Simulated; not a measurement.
# Simulated STM of Pd(100)-p(2x2)-Li, bridge site, part 3 of 3

Aim: Tersoff-Hamann images and vacuum spectra of Pd(100)-p(2x2)-Li, bridge site.

Plane-wave DFT, PBE, built-in PAW (the session's first sound run).

So far, work function, upper face (eV): step 2 (relaxing the slab) 2.62; step 3 (band densities for the images) 2.63.

### Step 4. A changed input

Level of this step: plane-wave DFT, PBE, built-in PAW; Tersoff-Hamann images.

A run with a changed input: it repeats the earlier run that gave the images with kpoints.mp_grid.grid from [12, 12, 1] to [3, 3, 1]; its output block differs too.

Contents of input.yaml:

```yaml
crystal:
  lattice:
    - [5.5012907576, 0.0, 0.0]
    - [0.0, 5.5012907576, 0.0]
    - [0.0, 0.0, 25.1850092553]
  atoms:
    - { symbol: Pd, position: [0.25, 0.25, 0.3375023576] }
    - { symbol: Pd, position: [0.25, 0.75, 0.3375023576] }
    - { symbol: Pd, position: [0.75, 0.25, 0.3375023576] }
    - { symbol: Pd, position: [0.75, 0.75, 0.3375023576] }
    - { symbol: Pd, position: [0.0, 0.0, 0.4147308383] }
    - { symbol: Pd, position: [0.0, 0.5, 0.4147308383] }
    - { symbol: Pd, position: [0.5, 0.0, 0.4147308383] }
    - { symbol: Pd, position: [0.5, 0.5, 0.4147308383] }
    - { symbol: Pd, position: [0.25, 0.2521049621, 0.4948163216] }
    - { symbol: Pd, position: [0.25, 0.7478950379, 0.4948163216] }
    - { symbol: Pd, position: [0.75, 0.2535687116, 0.4943777057] }
    - { symbol: Pd, position: [0.75, 0.7464312884, 0.4943777057] }
    - { symbol: Pd, position: [-0.0039533528, 0.0, 0.5717912721] }
    - { symbol: Pd, position: [0.001063523, 0.5, 0.5759987885] }
    - { symbol: Pd, position: [0.5039533528, 0.0, 0.5717912721] }
    - { symbol: Pd, position: [0.498936477, 0.5, 0.5759987885] }
    - { symbol: Li, position: [0.25, 0.0, 0.6505289928] }
kpoints:
  mp_grid: { grid: [3, 3, 1] }
hamiltonian:
  xc: pbe
scf:
  occupations: { method: fermi_dirac, width: 0.05 }
  convergence: { dr2_threshold: 1.0e-09 }
  n_extra_bands: 33
efield:
  axis: 3
  dipole_correction: true
  ramp_position: 0.97
  ramp_width: 0.06
output:
  band_densities: [{ e_range: [-0.7, 0] }, { e_range: [0, 0.7] }]
  write_potential: true
  write_density: true
  volumetric_format: npy
```

On the command line:

```console
dft run input.yaml --threads 4 --pin off --max-ram 12288MiB --backend cpu --events-out ev --progress --plain --runs-dir out
```

Numbers of over 12 decimals in the logs are rounded to 6 here.

What it wrote:

```text
[...]
Crystal: 17 atoms, lattice volume = 762.204 Å³
Basis set: ecut = 420 eV, 14841 PW (Γ)
Bands: 179, of which v1, the nominal top of the filled ones, is band 146 counted from 1 (145 counted from 0)
Symmetry: 4 space group operations
[...]
k-points: 4 of 9
[...]
SCF iter   1: F=—  HF=-111765.662404 eV  |F-HF|=—  |Δ(HF+E_count)|=         —  Δρ=9.95e-3  dr2=3.43e0  ethr=1.77e-3  p=0.401 e·Å  D=9.52e-2 V/Å  ΔV_dip=-2.40 eV  dr2_dipole=3.04e-4  V_vac-E_F(+/−)=2.44/4.83 eV  ⟨swp⟩=8.0  Hψ=3117  notcnv=0  defer=30
[...]
SCF iter  17: F=-111765.527034 eV  HF=-111765.527034 eV  |F-HF|=5.68e-10  |Δ(HF+E_count)|=   1.31e-9  Δρ=1.80e-7  dr2=6.36e-10  ethr=1.00e-12  p=0.414 e·Å  D=9.84e-2 V/Å  ΔV_dip=-2.48 eV  dr2_dipole=9.28e-12  V_vac-E_F(+/−)=2.71/5.19 eV  ⟨swp⟩=14.0  Hψ=2912  notcnv=0
SCF 1 converged in 17 iterations: F = -111765.527034 eV  dr2 = 6.36e-10
[...]
SCF converged after 17 iterations
Free energy (F): -111765.527034 eV
[...]
Internal energy: -111765.184749 eV  (E = F + TS)
E sigma→0 (E₀):  -111765.355892 eV
Entropy (-TS):   -0.342285 eV (-20.134 meV/atom)
Fermi energy:    3.500272 eV
Dipole field:    D = 0.098406 V/Å  (p = 0.414504 e·Å, saw-weighted, corrected)
Work function:   Φ+ = 2.7116 eV   Φ− = 5.1900 eV
[...]
--- Band table (eV) ---
  k-point 0: bands = [... 142 lower, 3.6082, 3.6089, 3.9036, 3.9387, 3.9954, 4.1814, 4.1935, 5.1663, ... 29 higher]
  k-point 1: bands = [... 142 lower, 3.4214, 3.4239, 3.4560, 3.4814, 3.4952, 3.6441, 3.6502, 3.6667, ... 29 higher]
  k-point 2: bands = [... 142 lower, 3.4066, 3.4210, 3.4835, 3.4944, 3.4978, 3.6248, 3.6478, 3.6665, ... 29 higher]
  k-point 3: bands = [... 142 lower, 3.1770, 3.1866, 3.2404, 3.4811, 3.5002, 3.5140, 3.5509, 4.1341, ... 29 higher]
--- Band densities, each state counted as filled ---
  window                                       electrons  max residual (eV)  cut levels
  e_range: [-0.7, 0]                           30.222222             4.2e-6           0
  e_range: [0, 0.7]                             8.000000             6.7e-5           0
```

It took 36 s on 4 threads of Arm Neoverse V1, shared host; peak memory 2.4 GiB; 2 min of CPU time.

```csv
quantity,this run,earlier run,difference
"work function, upper face (eV)",2.712,2.629,0.082
"work function, lower face (eV)",5.190,5.114,0.076
dipole along the normal (e·Å),0.4145,0.4156,-0.0011
decay constant at -0.7 V (Å⁻¹),0.9010,0.8857,0.015
"corrugation at -0.7 V, setpoint from 3 Å (Å)",0.4068,0.3974,0.0093
decay constant at +0.7 V (Å⁻¹),0.7086,0.7705,-0.062
"corrugation at +0.7 V, setpoint from 3 Å (Å)",0.6662,0.5815,0.085
```

What moves beyond 0.01 in its unit (for the dipole 0.5 % and 5e-5 e·Å, for corrugations under 0.1 Å a tenth of their size): corrugation at +0.7 V, setpoint from 3 Å (+0.0847 Å), work function, upper face (+0.0822 eV), work function, lower face (+0.0756 eV), decay constant at +0.7 V (-0.0619 Å⁻¹) and decay constant at -0.7 V (+0.0153 Å⁻¹).

The change shows in the results, which are not taken further.

### Step 5. Varying the input: scf.convergence.dr2_threshold = 1e-08

Another changed input: it repeats the earlier run that gave the images with scf.convergence.dr2_threshold from 1e-09 to 1e-08; its output block differs too.

input.yaml, as its differences from that of step 4:

```diff
@@ -24,3 +24,3 @@
 kpoints:
-  mp_grid: { grid: [3, 3, 1] }
+  mp_grid: { grid: [12, 12, 1] }
 hamiltonian:
@@ -29,3 +29,3 @@
   occupations: { method: fermi_dirac, width: 0.05 }
-  convergence: { dr2_threshold: 1.0e-09 }
+  convergence: { dr2_threshold: 1.0e-08 }
   n_extra_bands: 33
```

What it wrote:

```text
[...]
Crystal: 17 atoms, lattice volume = 762.204 Å³
Basis set: ecut = 420 eV, 14841 PW (Γ)
Bands: 179, of which v1, the nominal top of the filled ones, is band 146 counted from 1 (145 counted from 0)
Symmetry: 4 space group operations
[...]
k-points: 49 of 144
[...]
SCF iter   1: F=—  HF=-111765.742786 eV  |F-HF|=—  |Δ(HF+E_count)|=         —  Δρ=8.41e-3  dr2=3.34e0  ethr=1.77e-3  p=0.401 e·Å  D=9.52e-2 V/Å  ΔV_dip=-2.40 eV  dr2_dipole=5.57e-3  V_vac-E_F(+/−)=2.41/4.81 eV  ⟨swp⟩=7.4  Hψ=36721  notcnv=0  defer=539
[...]
SCF iter  15: F=-111765.621950 eV  HF=-111765.621950 eV  |F-HF|=1.16e-10  |Δ(HF+E_count)|=   9.88e-9  Δρ=3.82e-7  dr2=2.03e-9  ethr=3.44e-12  p=0.416 e·Å  D=9.87e-2 V/Å  ΔV_dip=-2.48 eV  dr2_dipole=2.05e-12  V_vac-E_F(+/−)=2.63/5.11 eV  ⟨swp⟩=15.1  Hψ=33039  notcnv=0
SCF 1 converged in 15 iterations: F = -111765.621950 eV  dr2 = 2.03e-9
[...]
SCF converged after 15 iterations
Free energy (F): -111765.621950 eV
[...]
Internal energy: -111765.315915 eV  (E = F + TS)
E sigma→0 (E₀):  -111765.468933 eV
Entropy (-TS):   -0.306035 eV (-18.002 meV/atom)
Fermi energy:    3.565892 eV
Dipole field:    D = 0.098665 V/Å  (p = 0.415597 e·Å, saw-weighted, corrected)
Work function:   Φ+ = 2.6295 eV   Φ− = 5.1144 eV
[...]
--- Band table (eV; the first three rows and the last of 49) ---
  k-point 0: bands = [... 142 lower, 3.6665, 3.6675, 3.9318, 3.9572, 4.0191, 4.2219, 4.2257, 5.1949, ... 29 higher]
  k-point 1: bands = [... 142 lower, 3.5573, 3.6818, 3.8726, 3.8964, 4.1580, 4.1630, 4.1654, 4.7019, ... 29 higher]
  k-point 2: bands = [... 142 lower, 3.5057, 3.7051, 3.7168, 3.7330, 3.9957, 4.0002, 4.0053, 4.3563, ... 29 higher]
  k-point 48: bands = [... 142 lower, 3.0055, 3.0193, 3.0218, 3.5399, 3.5546, 3.5567, 3.5602, 4.0990, ... 29 higher]
--- Band densities, each state counted as filled ---
  window                                       electrons  max residual (eV)  cut levels
  e_range: [-0.7, 0]                           28.138889             1.2e-5           0
  e_range: [0, 0.7]                             8.666667             4.0e-4           0
```

Elapsed: 6.2 min, on 4 threads; peak memory 7.4 GiB.

Tip height over the top atom over a1 and a2. Constant current at the density 3.842e-05 e/Å^3, sample bias -0.7 V.

Ten even steps from '0' (2.77 Å) to '9' (3.17 Å):
```
78999999987655444556
78899999887654434456
77889998877654333456
67788888776543323345
56778887765432222234
55677777655432111234
45566666554321101123
34556665543211000112
34555655543210000012
34455555443210000012
34555655543210000012
34556665543211000112
45566666554321101123
55677777655432111234
56778887765432222234
67788888776543323345
77889998877654333456
78899999887654434456
78999999987655444556
78999999987765444567
```
Columns: a1 from 0 to 0.95; rows upwards: a2 from 0 to 0.95.

Tip height over the top atom over a1 and a2. Constant current at the density 9.023e-05 e/Å^3, sample bias +0.7 V.

Values in Å, 12 rows by 16 columns, each cell a mean:
```
3.12 3.17 3.20 3.23 3.23 3.22 3.20 3.16 3.10 3.04 2.99 2.95 2.94 2.96 3.00 3.05
3.08 3.13 3.17 3.19 3.20 3.19 3.16 3.12 3.06 3.00 2.95 2.91 2.90 2.92 2.96 3.01
3.02 3.07 3.11 3.13 3.14 3.13 3.10 3.06 3.00 2.94 2.89 2.85 2.84 2.86 2.90 2.95
2.94 2.99 3.03 3.06 3.06 3.05 3.03 2.99 2.92 2.86 2.81 2.77 2.76 2.78 2.82 2.87
2.88 2.93 2.97 3.00 3.01 2.99 2.97 2.93 2.86 2.81 2.75 2.71 2.70 2.72 2.76 2.82
2.85 2.90 2.94 2.97 2.98 2.96 2.94 2.89 2.83 2.78 2.72 2.68 2.67 2.69 2.73 2.78
2.87 2.92 2.96 2.98 2.99 2.98 2.95 2.91 2.85 2.79 2.74 2.70 2.68 2.70 2.74 2.80
2.92 2.97 3.01 3.03 3.04 3.03 3.00 2.96 2.90 2.84 2.79 2.75 2.73 2.75 2.79 2.85
2.99 3.04 3.07 3.10 3.11 3.10 3.07 3.03 2.97 2.91 2.85 2.82 2.80 2.82 2.86 2.92
3.06 3.11 3.15 3.17 3.18 3.17 3.14 3.10 3.04 2.98 2.93 2.89 2.88 2.90 2.94 2.99
3.11 3.15 3.19 3.21 3.22 3.21 3.19 3.15 3.09 3.03 2.98 2.94 2.93 2.94 2.99 3.04
3.13 3.18 3.21 3.24 3.24 3.23 3.21 3.17 3.11 3.05 3.00 2.96 2.95 2.97 3.01 3.06
```
Columns: a1 from 0 to 0.95; rows upwards: a2 from 0 to 0.95.

| quantity | this run | earlier run | difference |
| --- | --- | --- | --- |
| work function, upper face (eV) | 2.629 | 2.629 | 2.1e-5 |
| work function, lower face (eV) | 5.114 | 5.114 | -1.0e-5 |
| dipole along the normal (e·Å) | 0.4156 | 0.4156 | -5.3e-6 |
| decay constant at -0.7 V (Å⁻¹) | 0.8857 | 0.8857 | 4.2e-7 |
| corrugation at -0.7 V, setpoint from 3 Å (Å) | 0.3975 | 0.3974 | 7.1e-6 |
| decay constant at +0.7 V (Å⁻¹) | 0.7705 | 0.7705 | -1.2e-5 |
| corrugation at +0.7 V, setpoint from 3 Å (Å) | 0.5815 | 0.5815 | 4.8e-6 |

Nothing in the table moves by 0.01 in its unit (for the dipole 0.5 % and 5e-5 e·Å). The run took 15 SCF cycles against 16.

### Step 6. Outcome

| Quantity | Value |
| --- | --- |
| work function | 2.63 eV |
| filled states, sample bias -0.2 V, setpoint the mean density at 3 Å | corrugation 0.46 Å, highest over Li |
| filled states, sample bias -0.2 V, setpoint the mean density at 4.5 Å | corrugation 0.25 Å, highest over Li |
| filled states, sample bias -0.7 V, setpoint the mean density at 3 Å | corrugation 0.40 Å, highest over Li |
| filled states, sample bias -0.7 V, setpoint the mean density at 4.5 Å | corrugation 0.22 Å, highest over Li |
| filled states, sample bias -1.5 V, setpoint the mean density at 3 Å | corrugation 0.38 Å, highest over Li |
| filled states, sample bias -1.5 V, setpoint the mean density at 4.5 Å | corrugation 0.22 Å, highest over Li |
| empty states, sample bias +0.2 V, setpoint the mean density at 3 Å | corrugation 0.49 Å, highest over Li |
| empty states, sample bias +0.2 V, setpoint the mean density at 4.5 Å | corrugation 0.29 Å, highest over Li |
| empty states, sample bias +0.7 V, setpoint the mean density at 3 Å | corrugation 0.58 Å, highest over Li |
| empty states, sample bias +0.7 V, setpoint the mean density at 4.5 Å | corrugation 0.30 Å, highest over Li |
| empty states, sample bias +1.5 V, setpoint the mean density at 3 Å | corrugation 0.85 Å, highest over Li |
| empty states, sample bias +1.5 V, setpoint the mean density at 4.5 Å | corrugation 0.39 Å, highest over Li |

The bright spots lie over Li in the filled states and over Li in the empty states, with corrugations from 0.22 to 0.85 Å. Between 3 and 5 Å the density falls as exp(−2κz) with κ from 0.64 to 0.93 Å⁻¹, so the current drops by a factor of 3.6 to 6.5 per ångström. The Tersoff-Hamann model takes an s-wave tip and leaves out forces between tip and sample. The in-plane cell was held at the value typed in, not relaxed. Spin-orbit coupling is left out, which matters for the bands of elements this heavy.

[Logs are printed without paths, hosts, clocks, repeated set-up lines and the standing remarks that a program may print on its own settings, such as how far it seeks lower states.]

[Hosts, paths, dates, database ids (printed as entryN), source tags and the programs' standing remarks are cut or masked in the printed files.]
